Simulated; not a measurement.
# Mo on Al(111), half in the top layer, both faces: core shifts and d bands, part 2 of 4

Aim: core-level shifts, shell centres and work function of Mo on Al(111), half in the top layer, both faces.

DFT, PBEsol, plane-wave PAW, default files, scalar-relativistic.

So far, work function, upper face (eV): step 2 (the clean face) 4.16.

## 3. Relaxing the atoms

System of this step: Al4Mo. The cell holds 20 atoms: 4 Mo and 16 Al. Cell: a = 5.713 Å, b = 5.713 Å, c = 23.330 Å, α = 90.0°, β = 90.0°, γ = 60.0°. It derives from Al. How the cell was made: overlayer; added: Mo; how: half in the top layer, both faces. Regions: L1, 4 atoms (2 Al and 2 Mo); L2, 4 atoms (4 Al); L3, 4 atoms (4 Al); rest, 8 atoms (6 Al and 2 Mo). Vacuum lies along c.

Levels and vacuum steps follow bond lengths, so the atoms are relaxed first. 4 atoms are held to stand for the bulk.

input.yaml

```yaml
crystal:
  lattice:
    - [5.713422792, 0.0, 0.0]
    - [2.856711396, 4.9479692804, 0.0]
    - [0.0, 0.0, 23.3299803501]
  atoms:
    - { symbol: Mo, position: [0.0, 0.0, 0.699956884] }
    - { symbol: Mo, position: [0.5, 0.0, 0.699956884] }
    - { symbol: Al, position: [0.0, 0.5, 0.699956884] }
    - { symbol: Al, position: [0.5, 0.5, 0.699956884] }
    - { symbol: Al, position: [0.833333333, 0.333333333, 0.599978442] }
    - { symbol: Al, position: [0.333333333, 0.333333333, 0.599978442] }
    - { symbol: Al, position: [0.833333333, 0.833333333, 0.599978442] }
    - { symbol: Al, position: [0.333333333, 0.833333333, 0.599978442] }
    - { symbol: Al, position: [0.166666667, 0.166666667, 0.5] }
    - { symbol: Al, position: [0.666666667, 0.166666667, 0.5] }
    - { symbol: Al, position: [0.166666667, 0.666666667, 0.5] }
    - { symbol: Al, position: [0.666666667, 0.666666667, 0.5] }
    - { symbol: Al, position: [0.0, 0.0, 0.400021558] }
    - { symbol: Al, position: [0.5, 0.0, 0.400021558] }
    - { symbol: Al, position: [0.0, 0.5, 0.400021558] }
    - { symbol: Al, position: [0.5, 0.5, 0.400021558] }
    - { symbol: Mo, position: [0.833333333, 0.333333333, 0.300043116] }
    - { symbol: Mo, position: [0.333333333, 0.333333333, 0.300043116] }
    - { symbol: Al, position: [0.833333333, 0.833333333, 0.300043116] }
    - { symbol: Al, position: [0.333333333, 0.833333333, 0.300043116] }
kpoints:
  mp_grid: { grid: [6, 6, 1] }
scf:
  occupations: { method: fermi_dirac, width: 0.05 }
  n_extra_bands: 16
hamiltonian:
  xc: pbesol
  pseudopotentials: { kind: paw }
output:
  forces: true
  write_potential: true
  volumetric_format: []
relax:
  f_tol: 0.03
  max_steps: 45
  constraints: [{ sites: [8, 9, 10, 11] }]
```

Launch:

```sh
dft run input.yaml --threads 4 --pin off --max-ram 12288MiB --backend cpu --events-out ev --progress --plain --runs-dir out
```

Numbers of over 12 decimals in the logs are rounded to 6 here.

Log:

```text
[...]
Crystal: 20 atoms, lattice volume = 659.535 Å³
Basis set: ecut = 420 eV, 12941 PW (Γ), exchange–correlation on 80×80×320 points (8 copies of the dense FFT grid, shifted against one another)
Bands: 68, of which v1, the nominal top of the filled ones, is band 52 counted from 1 (51 counted from 0)
Symmetry: 8 space group operations
[...]
k-points: 13 of 36
[...]
SCF iter   1: F=—  HF=-27975.770479 eV  |F-HF|=—  |Δ(HF+E_count)|=         —  Δρ=3.73e-3  dr2=4.36e-1  ethr=1.77e-3  ⟨swp⟩=9.4  Hψ=4840  notcnv=0  defer=1
[...]
SCF iter   6: F=-27975.750881 eV  HF=-27975.750881 eV  |F-HF|=3.24e-7  |Δ(HF+E_count)|=   1.88e-6  Δρ=9.18e-6  dr2=1.28e-6  ethr=8.04e-9  ⟨swp⟩=10.9  Hψ=8049  notcnv=0
SCF 1 converged in 6 iterations: F = -27975.750881 eV  dr2 = 1.28e-6
[...]
relax step   1: F+E_penalty+E_count = -27975.75088116 eV  Δ(F+E_penalty+E_count) = +0.000e0 eV  max|allowed force component| = 2.285e0 eV/Å  Δτ_max = 0.0000 Å  (6 SCF iters, dr2 threshold 2.25e-5 eV, accepted)
[...]
SCF iter   6: F=-27977.317415 eV  HF=-27977.317428 eV  |F-HF|=1.27e-5  |Δ(HF+E_count)|=   6.85e-5  Δρ=2.59e-5  dr2=2.12e-5  ethr=9.62e-8  ⟨swp⟩=13.1  Hψ=8630  notcnv=0
SCF 2 converged in 6 iterations: F = -27977.317415 eV  dr2 = 2.12e-5
relax step   2: F+E_penalty+E_count = -27977.31741524 eV  Δ(F+E_penalty+E_count) = -1.567e0 eV  max|allowed force component| = 8.334e-1 eV/Å  Δτ_max = 0.1950 Å  (6 SCF iters, dr2 threshold 1.00e-4 eV, accepted)
SCF iter   1: F=—  HF=-27977.963079 eV  |F-HF|=—  |Δ(HF+E_count)|=         —  Δρ=1.22e-2  dr2=4.81e0  ethr=3.10e-3  ⟨swp⟩=6.3  Hψ=3000  notcnv=0  defer=9
[...]
SCF iter   6: F=-27977.622848 eV  HF=-27977.622866 eV  |F-HF|=1.73e-5  |Δ(HF+E_count)|=   5.09e-5  Δρ=3.52e-5  dr2=4.15e-5  ethr=4.17e-8  ⟨swp⟩=12.7  Hψ=8830  notcnv=0
SCF 3 converged in 6 iterations: F = -27977.622848 eV  dr2 = 4.15e-5
relax step   3: F+E_penalty+E_count = -27977.62284825 eV  Δ(F+E_penalty+E_count) = -3.054e-1 eV  max|allowed force component| = 2.554e-1 eV/Å  Δτ_max = 0.1989 Å  (6 SCF iters, dr2 threshold 4.34e-5 eV, accepted)
[...]
relax step   4: F+E_penalty+E_count = -27977.64603743 eV  Δ(F+E_penalty+E_count) = -2.319e-2 eV  max|allowed force component| = 3.779e-2 eV/Å  Δτ_max = 0.0242 Å  (5 SCF iters, dr2 threshold 6.13e-6 eV, accepted)
SCF iter   1: F=—  HF=-27977.647149 eV  |F-HF|=—  |Δ(HF+E_count)|=         —  Δρ=3.01e-4  dr2=2.49e-3  ethr=2.34e-5  ⟨swp⟩=2.0  Hψ=1746  notcnv=0  defer=36
[...]
SCF iter   5: F=-27977.647044 eV  HF=-27977.647044 eV  |F-HF|=5.95e-8  |Δ(HF+E_count)|=   5.99e-8  Δρ=2.53e-6  dr2=6.76e-8  ethr=9.62e-11  ⟨swp⟩=12.0  Hψ=6995  notcnv=0
SCF 5 converged in 5 iterations: F = -27977.647044 eV  dr2 = 6.76e-8
relax step   5: F+E_penalty+E_count = -27977.64704379 eV  Δ(F+E_penalty+E_count) = -1.006e-3 eV  max|allowed force component| = 1.224e-2 eV/Å  Δτ_max = 0.0062 Å  (5 SCF iters, accepted)
NSCF: frozen V_eff on 13 k-points
[...]
SCF converged after 5 iterations
Free energy (F): -27977.647044 eV
[...]
Internal energy: -27977.572596 eV  (E = F + TS)
E sigma→0 (E₀):  -27977.609820 eV
Entropy (-TS):   -0.074448 eV (-3.722 meV/atom)
Fermi energy:    2.737366 eV
[...]
--- Forces (eV/Å), atoms counted from 1 ---
  atom   1  Mo     0.00000000     0.00530305    -0.00223489
  atom   2  Mo     0.00000000     0.00530305    -0.00223489
  atom   3  Al    -0.00000000     0.00121012     0.00348487
  atom   4  Al    -0.00000000     0.00121012     0.00348487
  atom   5  Al     0.00000000    -0.01224176    -0.00577664
  atom   6  Al     0.00000000    -0.01224176    -0.00577664
  atom   7  Al     0.00000000     0.00947112    -0.00477861
  atom   8  Al     0.00000000     0.00947112    -0.00477861
  atom   9  Al     0.00000000    -0.00000000     0.00000000
  atom  10  Al     0.00000000    -0.00000000     0.00000000
  atom  11  Al    -0.00000000    -0.00000000     0.00000000
  atom  12  Al    -0.00000000    -0.00000000     0.00000000
  atom  13  Al    -0.00000000     0.01224176     0.00577664
  atom  14  Al    -0.00000000     0.01224176     0.00577664
  atom  15  Al     0.00000000    -0.00947112     0.00477861
  atom  16  Al     0.00000000    -0.00947112     0.00477861
  atom  17  Mo    -0.00000000    -0.00530305     0.00223489
  atom  18  Mo    -0.00000000    -0.00530305     0.00223489
  atom  19  Al     0.00000000    -0.00121012    -0.00348487
  atom  20  Al     0.00000000    -0.00121012    -0.00348487
  max |Σ_I F_I| component: 1.95e-18 eV/Å
--- Band table (eV; the first three rows and the last of 13) ---
  k-point 0: bands = [... 48 lower, 2.1221, 2.2293, 2.3022, 2.3935, 2.5484, 2.6601, 2.6737, 3.3793, ... 12 higher]
  k-point 1: bands = [... 48 lower, 1.9729, 2.0175, 2.3119, 2.5992, 2.8271, 3.0909, 3.1453, 3.4280, ... 12 higher]
  k-point 2: bands = [... 48 lower, 2.2417, 2.3198, 2.6097, 2.9116, 3.1087, 3.6958, 3.7543, 3.7631, ... 12 higher]
  k-point 12: bands = [... 48 lower, 2.0510, 2.3159, 2.3795, 2.4171, 2.4351, 2.9196, 3.1049, 3.1368, ... 12 higher]
--- Relaxed structure (5 steps of the walk, 5 accepted, 0 SCFs on fresh bases) ---
  F+E_penalty+E_count = -27977.64704379 eV   max|allowed force component| = 1.224e-2 eV/Å
  atoms:
    - { symbol: Mo, position: [-0.00806747, 0.016135, 0.684399] }
    - { symbol: Mo, position: [0.491933, 0.016135, 0.684399] }
    - { symbol: Al, position: [-0.00280915, 0.505618, 0.700233] }
    - { symbol: Al, position: [0.497191, 0.505618, 0.700233] }
    - { symbol: Al, position: [0.832172, 0.335656, 0.596563] }
    - { symbol: Al, position: [0.332172, 0.335656, 0.596563] }
    - { symbol: Al, position: [0.832411, 0.835177, 0.597409] }
    - { symbol: Al, position: [0.332411, 0.835177, 0.597409] }
    - { symbol: Al, position: [0.166667, 0.166667, 0.5] }
    - { symbol: Al, position: [0.666667, 0.166667, 0.5] }
    - { symbol: Al, position: [0.166667, 0.666667, 0.5] }
    - { symbol: Al, position: [0.666667, 0.666667, 0.5] }
    - { symbol: Al, position: [0.00116109, -0.00232219, 0.403437] }
    - { symbol: Al, position: [0.501161, -0.00232219, 0.403437] }
    - { symbol: Al, position: [0.000921873, 0.498156, 0.402591] }
    - { symbol: Al, position: [0.500922, 0.498156, 0.402591] }
    - { symbol: Mo, position: [0.841401, 0.317198, 0.315601] }
    - { symbol: Mo, position: [0.341401, 0.317198, 0.315601] }
    - { symbol: Al, position: [0.836142, 0.827715, 0.299767] }
    - { symbol: Al, position: [0.336142, 0.827715, 0.299767] }
```

The job ended after 48 s (4 threads of Intel Xeon Platinum 8488C (Sapphire Rapids), shared host; peak memory 1.7 GiB).

The steps of the relaxation:

```
step  energy less that of the first step (eV)  largest force component (eV/Å)
   1                                   0.0000                          2.2849
   2                                  -1.5665                          0.8334
   3                                  -1.8720                          0.2554
   4                                  -1.8952                          0.0378
   5                                  -1.8962                          0.0122
```

The run keeps the 8 symmetry operations that it works with, so distortions that break them were not tested.

The atoms that moved most (Å):

```
atom     dx      dy      dz  length
 Mo1  0.000   0.080  -0.363   0.372
 Mo2  0.000   0.080  -0.363   0.372
Mo18  0.000  -0.080   0.363   0.372
Mo17  0.000  -0.080   0.363   0.372
 Al6  0.000   0.011  -0.080   0.081
 Al5  0.000   0.011  -0.080   0.081
Al13  0.000  -0.011   0.080   0.081
Al14  0.000  -0.011   0.080   0.081
```

Numbers from this step:

* free energy: -27977.6470 eV
* energy at zero smearing: -27977.6098 eV
* smearing term TS: 0.07445 eV
* Fermi energy: 2.737 eV
* symmetry operations: 8
* work function, upper face: 4.592 eV
* work function, lower face: 4.592 eV

The relaxation ends 95 meV an atom lower, with a largest force component of 0.012 eV/Å on the free atoms. For the work function, upper face, step 2 gave 4.16 eV; this run, with 20 atoms, gives 4.59 eV (+10 %).

## 4. Bands by layer

The main run: bands along the zone's path, each state's share in the top and middle regions, the DOS and the planar potential. The cell holds 4 small cells, so the bands are unfolded.

input.yaml

```yaml
crystal:
  lattice:
    - [5.713422792, 0.0, 0.0]
    - [2.856711396, 4.9479692804, 0.0]
    - [0.0, 0.0, 23.3299803501]
  atoms:
    - { symbol: Mo, position: [-0.008067467, 0.0161349339, 0.6843985872] }
    - { symbol: Mo, position: [0.491932533, 0.0161349339, 0.6843985872] }
    - { symbol: Al, position: [-0.0028091477, 0.5056182954, 0.7002330973] }
    - { symbol: Al, position: [0.4971908523, 0.5056182954, 0.7002330973] }
    - { symbol: Al, position: [0.8321722389, 0.3356555223, 0.5965626255] }
    - { symbol: Al, position: [0.3321722389, 0.3356555223, 0.5965626255] }
    - { symbol: Al, position: [0.8324114606, 0.8351770789, 0.5974089718] }
    - { symbol: Al, position: [0.3324114606, 0.8351770789, 0.5974089718] }
    - { symbol: Al, position: [0.1666666667, 0.1666666667, 0.5] }
    - { symbol: Al, position: [0.6666666667, 0.1666666667, 0.5] }
    - { symbol: Al, position: [0.1666666667, 0.6666666667, 0.5] }
    - { symbol: Al, position: [0.6666666667, 0.6666666667, 0.5] }
    - { symbol: Al, position: [0.0011610945, -0.0023221889, 0.4034373745] }
    - { symbol: Al, position: [0.5011610945, -0.0023221889, 0.4034373745] }
    - { symbol: Al, position: [0.0009218728, 0.4981562545, 0.4025910282] }
    - { symbol: Al, position: [0.5009218728, 0.4981562545, 0.4025910282] }
    - { symbol: Mo, position: [0.8414008003, 0.3171983994, 0.3156014128] }
    - { symbol: Mo, position: [0.3414008003, 0.3171983994, 0.3156014128] }
    - { symbol: Al, position: [0.836142481, 0.827715038, 0.2997669027] }
    - { symbol: Al, position: [0.336142481, 0.827715038, 0.2997669027] }
kpoints:
  mp_grid: { grid: [12, 12, 1] }
scf:
  occupations: { method: fermi_dirac, width: 0.05 }
  n_extra_bands: 19
hamiltonian:
  xc: pbesol
  pseudopotentials: { kind: paw }
output:
  forces: true
  write_potential: true
  volumetric_format: []
  efg: { contact_densities: true }
  dos:
    projected:
      site_lists:
        layer_1: [3, 2, 1, 0]
        layer_2: [4, 5, 6, 7]
        layer_3: [8, 9, 10, 11]
        other_layers: [12, 13, 14, 15, 16, 17, 18, 19]
    de: 0.05
    e_range: [-30, 12]
    method: { smearing: { sigma: 0.15, scheme: gaussian } }
  eigenstates:
    kpoints:
      - [0.33333333, -0.33333333, 0.0]
      - [0.25, -0.375, 0.0]
      - [0.16666667, -0.41666667, 0.0]
      - [0.08333333, -0.45833333, 0.0]
      - [0.0, 0.5, 0.0]
      - [-0.08333333, 0.45833333, 0.0]
      # [... 29 more points ...]
      - [0.25, 0.5, 0.0]
      - [0.29166667, -0.41666667, 0.0]
    e_range: [-8.0, 4.0]
    unfold:
      supercell_matrix: [[2, 0, 0], [0, 2, 0], [0, 0, 1]]
      layers:
        axis: 3
        edges: [0.128314, 0.427577, 0.427677, 0.572321, 0.572421, 0.871685]
```

Log:

```text
[...]
Mo: output.efg is read without spin–orbit coupling, which moves field gradients at and beside such atoms by some per cent and up to a factor of two; PAW files take it under magnetization.noncollinear and magnetization.spin_orbit
[...]
Crystal: 20 atoms, lattice volume = 659.535 Å³
Basis set: ecut = 420 eV, 12941 PW (Γ), exchange–correlation on 80×80×320 points (8 copies of the dense FFT grid, shifted against one another)
Bands: 71, of which v1, the nominal top of the filled ones, is band 52 counted from 1 (51 counted from 0)
Symmetry: 8 space group operations
[...]
k-points: 43 of 144
[...]
SCF iter   1: F=—  HF=-27977.645642 eV  |F-HF|=—  |Δ(HF+E_count)|=         —  Δρ=3.58e-3  dr2=6.40e-1  ethr=1.77e-3  ⟨swp⟩=9.0  Hψ=16188  notcnv=0  defer=56
[...]
SCF iter   8: F=-27977.616702 eV  HF=-27977.616702 eV  |F-HF|=1.43e-9  |Δ(HF+E_count)|=   7.49e-8  Δρ=9.35e-7  dr2=1.30e-8  ethr=9.62e-11  ⟨swp⟩=25.0  Hψ=25855  notcnv=0
SCF 1 converged in 8 iterations: F = -27977.616702 eV  dr2 = 1.30e-8
[...]
SCF converged after 8 iterations
Free energy (F): -27977.616702 eV
[...]
Internal energy: -27977.531968 eV  (E = F + TS)
E sigma→0 (E₀):  -27977.574335 eV
Entropy (-TS):   -0.084735 eV (-4.237 meV/atom)
Fermi energy:    2.731886 eV
[...]
--- Forces (eV/Å), atoms counted from 1 ---
  atom   1  Mo    -0.00000000     0.02141603    -0.04164199
  atom   2  Mo    -0.00000000     0.02141603    -0.04164199
  atom   3  Al     0.00000000    -0.00404804     0.01211654
  atom   4  Al     0.00000000    -0.00404804     0.01211654
  atom   5  Al     0.00000000     0.00476563     0.04635163
  atom   6  Al     0.00000000     0.00476563     0.04635163
  atom   7  Al     0.00000000    -0.00572122     0.04890999
  atom   8  Al     0.00000000    -0.00572122     0.04890999
  atom   9  Al     0.00000000     0.00000000     0.00000000
  atom  10  Al     0.00000000     0.00000000     0.00000000
  atom  11  Al    -0.00000000     0.00000000     0.00000000
  atom  12  Al    -0.00000000     0.00000000     0.00000000
  atom  13  Al    -0.00000000    -0.00476563    -0.04635163
  atom  14  Al    -0.00000000    -0.00476563    -0.04635163
  atom  15  Al    -0.00000000     0.00572122    -0.04890999
  atom  16  Al    -0.00000000     0.00572122    -0.04890999
  atom  17  Mo     0.00000000    -0.02141603     0.04164199
  atom  18  Mo     0.00000000    -0.02141603     0.04164199
  atom  19  Al    -0.00000000     0.00404804    -0.01211654
  atom  20  Al    -0.00000000     0.00404804    -0.01211654
  max |Σ_I F_I| component: 2.95e-17 eV/Å
[...]
atom   1  Mo V_zz =    +7.976050   η = 0.7397   by run symmetry: allowed
            electrostatic potential = -6343.457175 V   contact ρ = 594307.099610 e/Å³
  atom   2  Mo V_zz =    +7.976050   η = 0.7397   by run symmetry: allowed
            electrostatic potential = -6343.457175 V   contact ρ = 594307.099610 e/Å³
  atom   3  Al V_zz =    +4.692225   η = 0.8322   by run symmetry: allowed
            electrostatic potential = -1223.744835 V   contact ρ = 10045.689410 e/Å³
  atom   4  Al V_zz =    +4.692225   η = 0.8322   by run symmetry: allowed
            electrostatic potential = -1223.744835 V   contact ρ = 10045.689410 e/Å³
  atom   5  Al V_zz =    -2.858587   η = 0.0965   by run symmetry: allowed
            electrostatic potential = -1223.823206 V   contact ρ = 10045.186817 e/Å³
  atom   6  Al V_zz =    -2.858587   η = 0.0965   by run symmetry: allowed
            electrostatic potential = -1223.823206 V   contact ρ = 10045.186817 e/Å³
  atom   7  Al V_zz =    -1.930339   η = 0.6400   by run symmetry: allowed
            electrostatic potential = -1223.922987 V   contact ρ = 10044.181644 e/Å³
  atom   8  Al V_zz =    -1.930339   η = 0.6400   by run symmetry: allowed
            electrostatic potential = -1223.922987 V   contact ρ = 10044.181644 e/Å³
  atom   9  Al V_zz =    -1.740515   η = 0.1331   by run symmetry: allowed
            electrostatic potential = -1223.788352 V   contact ρ = 10045.004712 e/Å³
  atom  10  Al V_zz =    -1.740515   η = 0.1331   by run symmetry: allowed
            electrostatic potential = -1223.788352 V   contact ρ = 10045.004712 e/Å³
  atom  11  Al V_zz =    -0.711029   η = 0.0688   by run symmetry: allowed
            electrostatic potential = -1223.456842 V   contact ρ = 10045.781215 e/Å³
  atom  12  Al V_zz =    -0.711029   η = 0.0688   by run symmetry: allowed
            electrostatic potential = -1223.456842 V   contact ρ = 10045.781215 e/Å³
  atom  13  Al V_zz =    -2.858587   η = 0.0965   by run symmetry: allowed
            electrostatic potential = -1223.823206 V   contact ρ = 10045.186817 e/Å³
  atom  14  Al V_zz =    -2.858587   η = 0.0965   by run symmetry: allowed
            electrostatic potential = -1223.823206 V   contact ρ = 10045.186817 e/Å³
  atom  15  Al V_zz =    -1.930339   η = 0.6400   by run symmetry: allowed
            electrostatic potential = -1223.922987 V   contact ρ = 10044.181644 e/Å³
  atom  16  Al V_zz =    -1.930339   η = 0.6400   by run symmetry: allowed
            electrostatic potential = -1223.922987 V   contact ρ = 10044.181644 e/Å³
  atom  17  Mo V_zz =    +7.976050   η = 0.7397   by run symmetry: allowed
            electrostatic potential = -6343.457175 V   contact ρ = 594307.099610 e/Å³
  atom  18  Mo V_zz =    +7.976050   η = 0.7397   by run symmetry: allowed
            electrostatic potential = -6343.457175 V   contact ρ = 594307.099610 e/Å³
  atom  19  Al V_zz =    +4.692225   η = 0.8322   by run symmetry: allowed
            electrostatic potential = -1223.744835 V   contact ρ = 10045.689410 e/Å³
  atom  20  Al V_zz =    +4.692225   η = 0.8322   by run symmetry: allowed
            electrostatic potential = -1223.744835 V   contact ρ = 10045.689410 e/Å³
--- Band table (eV; the first three rows and the last of 43) ---
  k-point 0: bands = [... 48 lower, 2.1203, 2.2235, 2.3054, 2.3978, 2.5447, 2.6511, 2.6735, 3.3661, ... 15 higher]
  k-point 1: bands = [... 48 lower, 2.0664, 2.3365, 2.4347, 2.5141, 2.5871, 2.6656, 2.7640, 3.3674, ... 15 higher]
  k-point 2: bands = [... 48 lower, 1.9734, 2.0174, 2.3101, 2.5930, 2.8219, 3.0930, 3.1471, 3.4144, ... 15 higher]
  k-point 42: bands = [... 48 lower, 2.0290, 2.3060, 2.3232, 2.3429, 2.3750, 3.0577, 3.1375, 3.2290, ... 15 higher]
```

Wall time 67 s (4 threads); peak memory 2.6 GiB.

This step gave:

```
free energy                                    : -27977.6167 eV
energy at zero smearing                        : -27977.5743 eV
smearing term TS                               : 0.08473 eV
Fermi energy                                   : 2.732 eV
share of occupied states in no projected shell : 0.012 of the occupied states in the window
DOS at the Fermi level                         : 10.30 states/eV/cell
work function, upper face                      : 4.612 eV
work function, lower face                      : 4.612 eV
```

A(k,E), total over k along the path and E. Zero: Fermi level.

Ten even steps from '0' (0.02 eV⁻¹) to '9' (4.46 eV⁻¹), each cell a mean:
```
432523321110000100232345432344
224254432322222223222221222432
122324113357986432222101013221
411233321134334453231222234224
212431123210000124544332343212
133232000000001111355555533531
533431222333332122233345544445
543422332322223433333233234576
667334433200001133224322333556
476432223322112222233542333454
454421121233222223324434333223
643321211122222110021322233457
965343200000111101112221112459
221311210000100001210233234453
131112011000000121011133443620
013010201211101100111124456210
011211020012222101111126631000
002102011000000012011130000000
000120201200000120111210000000
000211020033222101102210000000
000022012000000012021100000000
000011200210001210111000000000
```
Columns: k along the path (Å⁻¹) from 0 to 3.47; rows upwards: E (eV) from -7.7 to 2.55.

(Continued in part 3 of 4.)

[Logs are printed without paths, hosts, clocks, repeated set-up lines and the standing remarks that a program may print on its own settings, such as how far it seeks lower states.]

[Hosts, paths, dates, database ids (printed as entryN), source tags and the programs' standing remarks are cut or masked in the printed files.]

[Maps of the electrostatic potential energy from the program leave out the sawtooth potential of an applied field or a dipole correction, so their vacuum need not be flat; work functions include it.]
